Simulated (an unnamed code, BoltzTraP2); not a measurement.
## NaMgBr3 (invented, perovskite type): band edges, effective masses and transport

How do electrons and holes move in NaMgBr3 (invented, perovskite type)? Find the band edges, their curvature and the transport coefficients against doping.

Main program and level: unnamed code; DFT PBE, scalar-relativistic, plane waves, PAW.

## 1. The structure

It takes space group Pm-3m (No. 221, cubic). The conventional cell has a = 5.360 Å, b = 5.360 Å, c = 5.360 Å, α = 90.00°, β = 90.00°, γ = 90.00°. Nearest to Na lie 12 Br at 3.79 Å. Nearest to Mg lie 6 Br at 2.68 Å. Nearest to Br lie 2 Mg at 2.68 Å. Farther neighbours and most contacts between anions are not listed.

## 2. A first look on a coarse mesh

A coarse mesh with broad smearing shows cheaply whether there is a gap and how far the cell is from rest. The later settings follow from it.

File input.yaml:

```yaml
crystal:
  lattice:
    - [5.36, 0.0, 0.0]
    - [0.0, 5.36, 0.0]
    - [0.0, 0.0, 5.36]
  atoms:
    - { symbol: Na, position: [0.0, 0.0, 0.0] }
    - { symbol: Mg, position: [0.5, 0.5, 0.5] }
    - { symbol: Br, position: [0.5, 0.5, 0.0] }
    - { symbol: Br, position: [0.5, 0.0, 0.5] }
    - { symbol: Br, position: [0.0, 0.5, 0.5] }
kpoints:
  mp_grid: { grid: [4, 4, 4] }
hamiltonian:
  xc: pbe
scf:
  occupations: { method: gaussian, width: 0.1 }
output:
  forces: true
  stress: true
  eigenvalues: true
```

Started as:

```bash
> dft run input.yaml --threads 4 --pin off --max-ram 9216MiB --backend cpu --events-out ev --progress --plain --runs-dir out
```

Numbers of over 12 decimals in the logs are rounded to 6 here.

The log of the run:

```text
Engine: dft, aarch64-unknown-linux-gnu
Pseudopotentials: kind: paw
Pseudopotential: Na, paw, valence charge 9, recommended cutoff 420 eV (normal), Na.paw
Pseudopotential: Mg, paw, valence charge 10, recommended cutoff 420 eV (normal), Mg.paw
Pseudopotential: Br, paw, valence charge 7, recommended cutoff 420 eV (normal), Br.paw
Functional definition: PBE
  parameter kappa = 0.804
  parameter beta = 0.066725
  exchange = pbe_x(kappa = kappa, mu = beta*pi^2/3)
  correlation = pbe_c(beta = beta)
Crystal: 5 atoms, lattice volume = 153.991 Å³
Basis set: ecut = 420 eV, 2969 PW (Γ), exchange–correlation on 72×72×72 points (8 copies of the dense FFT grid, shifted against one another)
Bands: 25, of which v1, the nominal top of the filled ones, is band 20 counted from 1 (19 counted from 0)
Symmetry: 48 space group operations
Space group: Pm-3m (ITA 221), of the structure as read, at distance tolerance 5.4e-5 Å
k-points: 10 of 64
Non-local potential: Na, projectors of the file, l = 0: 3, l = 1: 2, l = 2: 1
Non-local potential: Mg, projectors of the file, l = 0: 3, l = 1: 2, l = 2: 1
Non-local potential: Br, projectors of the file, l = 0: 2, l = 1: 2, l = 2: 2
PAW form: soft (Blöchl's): semilocal exchange-correlation on the pseudo side does not see the compensation charge
PAW one-centre angular grid: Na, 110 points (default); XC on 64 Gauss nodes
PAW one-centre angular grid: Mg, 110 points (default); XC on 64 Gauss nodes
PAW one-centre angular grid: Br, 110 points (default); XC on 64 Gauss nodes
Initial density: superposition of atomic densities (neutral atoms: chi_scale 0, normalization atom), corrected by the library's trained network
Initial wavefunctions: pseudopotential atomic-orbital guess
Functional: x = pbe(κ = 0.804, μ = 0.219515), c = pbe(β = 0.066725)
SCF iter   1: F=—  HF=-11766.617600 eV  |F-HF|=—  |Δ(HF+E_count)|=         —  Δρ=5.62e-4  dr2=1.14e-3  ethr=1.77e-3  ⟨swp⟩=8.8  Hψ=1304  notcnv=0
preconditioner: auto → Resta (q_TF=auto, 2.179 Å⁻¹)  ε∞=2.9  [insulator: Δε(μ)=2.655 eV  Ē_g=10.571 eV  σ=0.100 eV  W_gap=1.00  n_scr=26 (ndim 8)  ℏωp=14.7 eV  f_vac=0.123  D(μ)=0.00/eV (n_scr^D=0)  ε∞_Penn≈2.9]
SCF iter   2: F=—  HF=-11766.617793 eV  |F-HF|=—  |Δ(HF+E_count)|=   1.93e-4  Δρ=2.48e-4  dr2=3.36e-4  ethr=2.85e-6  ⟨swp⟩=3.4  Hψ=585  notcnv=0
SCF iter   3: F=—  HF=-11766.617847 eV  |F-HF|=—  |Δ(HF+E_count)|=   5.36e-5  Δρ=1.26e-4  dr2=5.24e-5  ethr=8.40e-7  ⟨swp⟩=2.0  Hψ=330  notcnv=0
automatic band count: iteration 3 solves 24 bands in place of 25: the levels show a gap, and the empty bands left out lie too high to hold charge; the band table lists the bands solved (type scf.n_extra_bands for more)
SCF iter   4: F=—  HF=-11766.618377 eV  |F-HF|=—  |Δ(HF+E_count)|=   5.30e-4  Δρ=5.03e-5  dr2=9.41e-6  ethr=1.31e-7  ⟨swp⟩=2.8  Hψ=432  notcnv=0
iter 5 did not close the SCF: its close was put off for the readings that it lacked (scf_convergence_deferred on its scf_iter line)
SCF iter   5: F=-11766.618376 eV  HF=-11766.618376 eV  |F-HF|=6.94e-8  |Δ(HF+E_count)|=   8.66e-7  Δρ=9.45e-6  dr2=7.99e-8  ethr=2.35e-8  ⟨swp⟩=2.1  Hψ=354  notcnv=0
SCF iter   6: F=-11766.618376 eV  HF=-11766.618376 eV  |F-HF|=2.16e-10  |Δ(HF+E_count)|=   1.06e-7  Δρ=3.68e-6  dr2=1.23e-8  ethr=2.00e-10  ⟨swp⟩=4.2  Hψ=1171  notcnv=0
SCF 1 converged in 6 iterations: F = -11766.618376 eV  dr2 = 1.23e-8
  greatest PAW one-centre occupation: 1.000 electrons in one spin orbital (limit 2), on the Mg atom at site 1 (counted from 0), in its partial waves of l = 0
SCF converged after 6 iterations
Free energy (F): -11766.618376 eV
Harris-Foulkes:  -11766.618376 eV  (|F-HF|=2.16e-10)
Internal energy: -11766.618376 eV  (E = F + TS)
E sigma→0 (E₀):  -11766.618376 eV
Fermi energy:    3.049361 eV
--- Per-component energies (eV) ---
  E_band       = -684.646935
  E_kinetic    = 597.478328
  E_local      = -4005.660810  (includes V_loc(G=0)·N_el)
  E_nonlocal   = 420.799175
  E_hartree    = 1403.053536
  E_xc         = -862.305621
  E_vxc        = -399.198633  (∫ρ·V_xc dr)
  E_paw        = -7296.069680  (= ΣΔE_a)
  E_vpaw       = -104.174503  (= ΣTr[D̂ρ^β])
  E_aug_tail   = -0.000033  (compensation charges beyond the density's cutoff)
  E_ewald      = -2023.913270
  E_smearing   = -0.000000  (= −TS)
  E_closure    = 0.000000  (closes the sum)
  Σ components = -11766.618376   (vs F -11766.618376, Δ=0.00e0)
--- Forces (eV/Å), atoms counted from 1 ---
  atom   1  Na    -0.00000000    -0.00000000     0.00000000
  atom   2  Mg     0.00000000    -0.00000000    -0.00000000
  atom   3  Br     0.00000000     0.00000000     0.00000000
  atom   4  Br     0.00000000    -0.00000000    -0.00000000
  atom   5  Br     0.00000000     0.00000000    -0.00000000
  max |Σ_I F_I| component: 5.47e-29 eV/Å
--- Stress (GPa, compression-positive) ---
       -0.633873       0.000000       0.000000
        0.000000      -0.633873       0.000000
        0.000000       0.000000      -0.633873
  P = ⅓ Tr σ = -0.6339 GPa (-6.339 kbar)
--- Band table (eV; the first three rows and the last of 10) ---
  k-point 0: bands = [... 16 lower, 0.9635, 1.2128, 1.2128, 1.2128, 4.3715, 4.9480, 8.7948, 8.7948]
  k-point 1: bands = [... 16 lower, 0.7831, 0.8610, 1.1405, 1.1405, 5.3285, 5.5832, 8.4099, 9.0098]
  k-point 2: bands = [... 16 lower, 0.5221, 0.7643, 1.1274, 1.1274, 6.5766, 6.7019, 7.2883, 9.2888]
  k-point 9: bands = [... 16 lower, 0.6446, 1.7217, 1.7217, 1.7217, 5.6290, 7.5306, 7.5306, 7.5306]
```

The job ended after 0.68 s (4 threads of Arm Neoverse V2, shared host; peak memory 0.39 GiB; 2.3 s of CPU time).

Reading the cycles: dr2 is the Hartree energy of the density residual (eV), the measure of convergence; HF is the Harris–Foulkes estimate of the energy, which meets the free energy F at convergence.

A gap read on the k-mesh alone can miss the band edges.

Numbers from this step:

```yaml
free_energy: -11766.6184 eV
pressure: -0.6339 GPa
energy_per_atom: -2353.3237 eV
volume_per_atom: 30.80 Å³
vbm_k: -0.5, -0.5, -0.5
cbm_k: 0, 0, 0
gap_on_the_ground_state_mesh: 2.650 eV
direct_gap_on_the_ground_state_mesh: 3.159 eV
```

The cell starts near rest (-0.6 GPa), and the mesh shows a gap of 2.65 eV.

## 3. Relaxing the structure

Band edges move by tens of meV for each per cent of volume, so cell and ions are relaxed before anything is read from the bands.

Changes to input.yaml since step 2:

```diff
@@ -16,3 +16,3 @@
 scf:
-  occupations: { method: gaussian, width: 0.1 }
+  occupations: { method: gaussian, width: 0.02 }
 output:
@@ -21 +21,6 @@
   eigenvalues: true
+relax:
+  adjacent_minimum: "off"
+  f_tol: 0.005
+  max_steps: 80
+  cell: { stress_tol: 0.05 }
```

The log of the run:

```text
[...]
Crystal: 5 atoms, lattice volume = 153.991 Å³
Basis set: ecut = 420 eV, 2969 PW (Γ), exchange–correlation on 72×72×72 points (8 copies of the dense FFT grid, shifted against one another)
Bands: 25, of which v1, the nominal top of the filled ones, is band 20 counted from 1 (19 counted from 0)
Symmetry: 48 space group operations
[...]
k-points: 10 of 64
[...]
SCF iter   1: F=—  HF=-11766.617608 eV  |F-HF|=—  |Δ(HF+E_count)|=         —  Δρ=5.63e-4  dr2=1.14e-3  ethr=1.77e-3  ⟨swp⟩=9.8  Hψ=1332  notcnv=0
[...]
SCF iter   6: F=-11766.618376 eV  HF=-11766.618376 eV  |F-HF|=3.64e-11  |Δ(HF+E_count)|=   1.07e-7  Δρ=3.69e-6  dr2=1.25e-8  ethr=2.01e-10  ⟨swp⟩=8.2  Hψ=1261  notcnv=0
SCF 1 converged in 6 iterations: F = -11766.618376 eV  dr2 = 1.25e-8
[...]
relax step   1: F+E_penalty+E_count = -11766.61837614 eV  Δ(F+E_penalty+E_count) = +0.000e0 eV  max|allowed force component| = 6.577e-29 eV/Å  Δτ_max = 0.0000 Å  P = -0.634 GPa  Ω = 153.991 Å³  (6 SCF iters, dr2 threshold 1.00e-7 eV, accepted)
Crystal: 5 atoms, lattice volume = 151.624 Å³
Basis set: ecut = 420 eV, 2945 PW (Γ), exchange–correlation on 72×72×72 points (8 copies of the dense FFT grid, shifted against one another)
[...]
iter 1 solved again at ethr=1.47e-6 eV; its pass at ethr=3.10e-3 eV (dr2=5.90e-4 eV) is discarded
[...]
SCF iter   5: F=-11766.625212 eV  HF=-11766.625212 eV  |F-HF|=2.67e-8  |Δ(HF+E_count)|=   3.10e-7  Δρ=4.89e-6  dr2=4.72e-8  ethr=1.25e-9  ⟨swp⟩=6.6  Hψ=1102  notcnv=0
SCF 2 converged in 5 iterations: F = -11766.625212 eV  dr2 = 4.72e-8
relax step   2: F+E_penalty+E_count = -11766.62521192 eV  Δ(F+E_penalty+E_count) = -6.836e-3 eV  max|allowed force component| = 1.162e-28 eV/Å  Δτ_max = 0.0000 Å  P = -0.268 GPa  Ω = 151.624 Å³  energy of the carried Pulay correction = +1.307e-4 eV  (5 SCF iters, dr2 threshold 5.00e-7 eV, accepted)
Crystal: 5 atoms, lattice volume = 149.930 Å³
[...]
SCF iter   5: F=-11766.626674 eV  HF=-11766.626674 eV  |F-HF|=2.01e-8  |Δ(HF+E_count)|=   1.52e-7  Δρ=3.63e-6  dr2=2.77e-8  ethr=4.50e-10  ⟨swp⟩=6.2  Hψ=1090  notcnv=0
SCF 3 converged in 5 iterations: F = -11766.626674 eV  dr2 = 2.77e-8
relax step   3: F+E_penalty+E_count = -11766.62667382 eV  Δ(F+E_penalty+E_count) = -1.462e-3 eV  max|allowed force component| = 9.614e-29 eV/Å  Δτ_max = 0.0000 Å  P = +0.013 GPa  Ω = 149.930 Å³  energy of the carried Pulay correction = +2.254e-4 eV  (5 SCF iters, dr2 threshold 1.80e-7 eV, accepted)
[...]
SCF iter   1: F=—  HF=-11766.625962 eV  |F-HF|=—  |Δ(HF+E_count)|=         —  Δρ=1.77e-5  dr2=1.24e-7  ethr=5.25e-7  ⟨swp⟩=3.5  Hψ=1994  notcnv=0
eigensolver tolerance schedule: the retry pair's looser diagonalisation over-reported the residual by 1692.10 of it (diagonalisation noise at 0.40 of the residual, at the tolerance the schedule requests for it); recorded, not acted on — ethr = c·dr2/N_el stays at c = 1.0e-1
[...]
SCF iter   2: F=—  HF=-11766.626429 eV  |F-HF|=—  |Δ(HF+E_count)|=   4.67e-4  Δρ=8.03e-6  dr2=4.96e-8  ethr=3.10e-10  ⟨swp⟩=3.0  Hψ=584  notcnv=0
[...]
SCF iter   6: F=-11766.626429 eV  HF=-11766.626429 eV  |F-HF|=3.64e-12  |Δ(HF+E_count)|=  8.00e-11  Δρ=6.44e-8  dr2=8.79e-12  ethr=1.00e-12  ⟨swp⟩=4.4  Hψ=844  notcnv=0
SCF 4 converged in 6 iterations: F = -11766.626429 eV  dr2 = 8.79e-12
relax step   4: F+E_penalty+E_count = -11766.62642875 eV  Δ(F+E_penalty+E_count) = +2.451e-4 eV  max|allowed force component| = 3.566e-29 eV/Å  Δτ_max = 0.0000 Å  P = +0.015 GPa  Ω = 149.930 Å³  stress off target by 1.48e-2 GPa  SCF on the basis re-selected at this cell (its energy is not comparable with the rows above)  (6 SCF iters)
basis re-selected at this cell: Δ(F+E_penalty+E_count) = +2.451e-4 eV, ΔP = +0.002 GPa vs the last step (what re-selecting the basis moved, of the pressure what is left beyond the Pulay correction that the steps carried, after the strain that the cell walked since its last selection, with what the two solves' SCF thresholds leave and, on support functions, any second-order correction that the steps lacked; it is no m [...]
SCF converged after 6 iterations
Free energy (F): -11766.626429 eV
[...]
Internal energy: -11766.626429 eV  (E = F + TS)
E sigma→0 (E₀):  -11766.626429 eV
Fermi energy:    3.321159 eV
[...]
--- Stress (GPa, compression-positive) ---
        0.014813       0.000000       0.000000
       -0.000000       0.014813       0.000000
        0.000000       0.000000       0.014813
  P = ⅓ Tr σ = 0.0148 GPa (0.148 kbar)
--- Band table (eV; the first three rows and the last of 10) ---
  k-point 0: bands = [... 16 lower, 1.1492, 1.4189, 1.4189, 1.4189, 4.6979, 5.1529, 8.9927, 8.9927, ... 1 higher]
  k-point 1: bands = [... 16 lower, 0.9589, 1.0394, 1.3411, 1.3411, 5.6267, 5.8518, 8.6440, 9.1975, ... 1 higher]
  k-point 2: bands = [... 16 lower, 0.6833, 0.9362, 1.3263, 1.3263, 6.9374, 6.9784, 7.5100, 9.4812, ... 1 higher]
  k-point 9: bands = [... 16 lower, 0.8412, 1.9442, 1.9442, 1.9442, 5.8299, 7.8008, 7.8008, 7.8008, ... 1 higher]
--- Relaxed structure (3 steps of the walk, 3 accepted, 1 SCFs on fresh bases) ---
  F+E_penalty+E_count = -11766.62642875 eV   max|allowed force component| = 3.566e-29 eV/Å   (the final SCF, on the basis selected at the relaxed cell)
  cell:  # Å, volume = 149.9304 Å³
    - [5.312471, 0, 0]
    - [0, 5.312471, 0]
    - [0, 0, 5.312471]
  atoms:
    - { symbol: Na, position: [0, 0, 0] }
    - { symbol: Mg, position: [0.500000, 0.500000, 0.500000] }
    - { symbol: Br, position: [0.500000, 0.500000, 0] }
    - { symbol: Br, position: [0.500000, 0, 0.500000] }
    - { symbol: Br, position: [0, 0.500000, 0.500000] }
```

Wall time 2.8 s (4 threads); peak memory 0.41 GiB.

Step by step:

```csv
step,energy less that of the first step (eV),largest force component (eV/Å),pressure (GPa),volume (Å³)
1,0.0000,0.0000,-0.63,153.99
2,-0.0068,0.0000,-0.27,151.62
3,-0.0083,0.0000,0.01,149.93
4*,-0.0081,0.0000,0.01,149.93
```

Relaxation steps marked * repeat the geometry before them on a plane-wave basis chosen anew for their cell, so energy and pressure can jump there.

The run keeps the 48 symmetry operations that it works with, so distortions that break them were not tested.

```csv
"conventional cell, symmetrised",before,after,change
a (Å),5.360,5.312,-0.9 %
b (Å),5.360,5.312,-0.9 %
c (Å),5.360,5.312,-0.9 %
volume (Å³/atom),30.80,29.99,-2.6 %
```

Final coordinates:

```xyz
5
Lattice="5.3125 0.0000 0.0000 0.0000 5.3125 0.0000 0.0000 0.0000 5.3125" Properties=species:S:1:pos:R:3 pbc="T T T"
Na    0.0000    0.0000    0.0000
Mg    2.6562    2.6562    2.6562
Br    2.6562    2.6562    0.0000
Br    2.6562    0.0000    2.6562
Br    0.0000    2.6562    2.6562
```

This step gave:

* free energy: -11766.6264 eV
* pressure: 0.01481 GPa
* energy per atom: -2353.3253 eV
* volume per atom: 29.99 Å³
* gap on the ground-state mesh: 2.754 eV
* direct gap on the ground-state mesh: 3.279 eV

The relaxation ends with a pressure of 0.01 GPa.

## 4. Tight relaxation

The runs that follow take small differences, which need a base closer to rest than an ordinary relaxation gives.

File input.yaml:

```yaml
crystal:
  lattice:
    - [5.3124712926, 0.0, 0.0]
    - [0.0, 5.3124712926, 0.0]
    - [0.0, 0.0, 5.3124712926]
  atoms:
    - { symbol: Na, position: [0.0, 0.0, 0.0] }
    - { symbol: Mg, position: [0.5, 0.5, 0.5] }
    - { symbol: Br, position: [0.5, 0.5, 0.0] }
    - { symbol: Br, position: [0.5, 0.0, 0.5] }
    - { symbol: Br, position: [0.0, 0.5, 0.5] }
kpoints:
  mp_grid: { grid: [4, 4, 4] }
hamiltonian:
  xc: pbe
scf:
  occupations: { method: fixed }
output:
  forces: true
  stress: true
  eigenvalues: true
relax:
  adjacent_minimum: "off"
  f_tol: 0.001
  max_steps: 60
  cell: { stress_tol: 0.01 }
```

The log of the run:

```text
[...]
Crystal: 5 atoms, lattice volume = 149.930 Å³
Basis set: ecut = 420 eV, 2945 PW (Γ), exchange–correlation on 72×72×72 points (8 copies of the dense FFT grid, shifted against one another)
Bands: 25, of which v1, the nominal top of the filled ones, is band 20 counted from 1 (19 counted from 0)
Symmetry: 48 space group operations
[...]
k-points: 10 of 64
[...]
--- Relaxed structure (2 steps of the walk, 2 accepted, 1 SCFs on fresh bases) ---
[...]
cell:  # Å, volume = 149.9839 Å³
    - [5.313103, 0, 0.0]
    - [0.0, 5.313103, 0]
    - [0.0, 0, 5.313103]
  atoms:
    - { symbol: Na, position: [0, 0, 0] }
    - { symbol: Mg, position: [0.5, 0.5, 0.5] }
    - { symbol: Br, position: [0.5, 0.5, 0] }
    - { symbol: Br, position: [0.5, 0, 0.5] }
    - { symbol: Br, position: [0, 0.5, 0.5] }
[key lines of the parts left out:]
SCF converged after 9 iterations
Free energy (F): -11766.626440 eV
Fermi energy:    1.941227 eV
P = ⅓ Tr σ = 0.0055 GPa (0.055 kbar)
```

Wall time 2.2 s (4 threads); peak memory 0.41 GiB.

Little changed from the start: no atom moved by 0.005 Å and no cell edge by 0.1 %.

Numbers from this step:

```
pressure                            : 0.005509 GPa
volume per atom                     : 30.00 Å³
gap on the ground-state mesh        : 2.752 eV
direct gap on the ground-state mesh : 3.277 eV
```

## 5. Band mesh and path

A mesh of 10×10×10 points at fixed density shows where the extrema lie and feeds the interpolation.

File input.yaml:

```yaml
crystal:
  lattice:
    - [5.313102694, 0.0, 0.0]
    - [0.0, 5.313102694, 0.0]
    - [0.0, 0.0, 5.313102694]
  atoms:
    - { symbol: Na, position: [0.0, 0.0, 0.0] }
    - { symbol: Mg, position: [0.5, 0.5, 0.5] }
    - { symbol: Br, position: [0.5, 0.5, 0.0] }
    - { symbol: Br, position: [0.5, 0.0, 0.5] }
    - { symbol: Br, position: [0.0, 0.5, 0.5] }
kpoints:
  mp_grid: { grid: [4, 4, 4] }
  band_path:
    path:
      - [[0.0, 0.0, 0.0], [0.0, 0.5, 0.0], [0.5, 0.5, 0.0], [0.0, 0.0, 0.0], [0.5, 0.5, 0.5], [0.0, 0.5, 0.0]]
      - [[0.5, 0.5, 0.5], [0.5, 0.5, 0.0]]
    npoints: 8
hamiltonian:
  xc: pbe
scf:
  occupations: { method: gaussian, width: 0.01 }
  n_extra_bands: 11
output:
  eigenvalues: true
  boltztrap: { nscf_kmesh: [10, 10, 10] }
checkpoint:
  read: start.run
  write: ck
  compress: false
  write_wavefunctions: false
  write_every: 100000
```

The log of the run:

```text
Warning: checkpoint.read: basis.xc_grid differs: saved 2, current 1 (points along each axis for each point of the dense box; where the key is left out runs that use forces, runs that use the stress, dielectric runs by a finite field, finite-displacement phonons, runs of phonons.displacement_patterns under a GGA or a meta-GGA, phonons by method: dfpt, dielectric runs by the response, runs on support functions, runs on [...]
[...]
Crystal: 5 atoms, lattice volume = 149.984 Å³
Basis set: ecut = 420 eV, 2945 PW (Γ)
Bands: 31, of which v1, the nominal top of the filled ones, is band 20 counted from 1 (19 counted from 0)
Symmetry: 48 space group operations
[...]
k-points: 10 of 64
[...]
SCF iter   3: F=-11766.626201 eV  HF=-11766.626201 eV  |F-HF|=3.24e-10  |Δ(HF+E_count)|=   1.32e-8  Δρ=5.35e-7  dr2=5.43e-10  ethr=3.49e-11  ⟨swp⟩=1.0  Hψ=817  notcnv=0
SCF 1 converged in 3 iterations: F = -11766.626201 eV  dr2 = 5.43e-10
[...]
NSCF: frozen V_eff on 50 k-points
[...]
SCF converged after 3 iterations
Free energy (F): -11766.626201 eV
[...]
Internal energy: -11766.626201 eV  (E = F + TS)
E sigma→0 (E₀):  -11766.626201 eV
Fermi energy:    3.317024 eV
[...]
--- Band table (eV; the first three rows and the last of 10) ---
  k-point 0: bands = [... 16 lower, 1.1466, 1.4160, 1.4160, 1.4160, 4.6928, 5.1502, 8.9902, 8.9902, ... 7 higher]
  k-point 1: bands = [... 16 lower, 0.9565, 1.0370, 1.3383, 1.3383, 5.6224, 5.8479, 8.6412, 9.1949, ... 7 higher]
  k-point 2: bands = [... 16 lower, 0.6811, 0.9338, 1.3236, 1.3236, 6.9319, 6.9746, 7.5073, 9.4786, ... 7 higher]
  k-point 9: bands = [... 16 lower, 0.8385, 1.9412, 1.9412, 1.9412, 5.8271, 7.7969, 7.7969, 7.7969, ... 7 higher]
```

The job ended after 4.1 s (4 threads; peak memory 0.41 GiB; 15 s of CPU time).

Numbers from this step:

```
free energy     : -11766.6262 eV
energy per atom : -2353.3252 eV
```

The electronic bands at the labelled points (eV, zero at the Fermi level of the run; v1 is the highest filled band, c1 the lowest empty one):

```csv
point,v4,v3,v2,v1,c1,c2,c3,c4
Γ,-2.17,-1.90,-1.90,-1.90,1.38,1.83,5.67,5.67
halfway,-2.36,-2.28,-1.98,-1.98,2.31,2.53,5.32,5.88
X,-2.64,-2.38,-1.99,-1.99,3.62,3.66,4.19,6.16
halfway,-2.62,-2.28,-2.21,-1.75,3.78,4.13,4.85,5.79
M,-2.60,-2.60,-2.49,-1.39,3.87,5.41,5.41,5.52
halfway,-2.40,-2.21,-2.19,-1.81,2.87,3.12,5.64,5.77
Γ,-2.17,-1.90,-1.90,-1.90,1.38,1.83,5.67,5.67
halfway,-2.94,-1.80,-1.80,-1.80,3.21,3.36,4.92,6.13
R,-2.48,-1.38,-1.38,-1.38,2.51,4.48,4.48,4.48
halfway,-2.68,-1.91,-1.79,-1.67,3.38,4.23,5.23,5.30
X,-2.64,-2.38,-1.99,-1.99,3.62,3.66,4.19,6.16
jump to R,-2.48,-1.38,-1.38,-1.38,2.51,4.48,4.48,4.48
halfway,-2.49,-1.79,-1.79,-1.38,3.02,4.90,4.90,5.09
M,-2.60,-2.60,-2.49,-1.39,3.87,5.41,5.41,5.52
```

On this path the gap is indirect, 2.75 eV, with the valence top at R and the conduction bottom at Γ. The least direct gap is 3.28 eV.

(Continued in part 2 of 2.)

[Launcher and loader lines and one remark on files are left out of these logs.]

[Logs are printed without paths, hosts, clocks, repeated set-up lines and the standing remarks that a program may print on its own settings, such as how far it seeks lower states.]

[Hosts, paths, dates, database ids (printed as entryN), source tags and the programs' standing remarks are cut or masked in the printed files.]
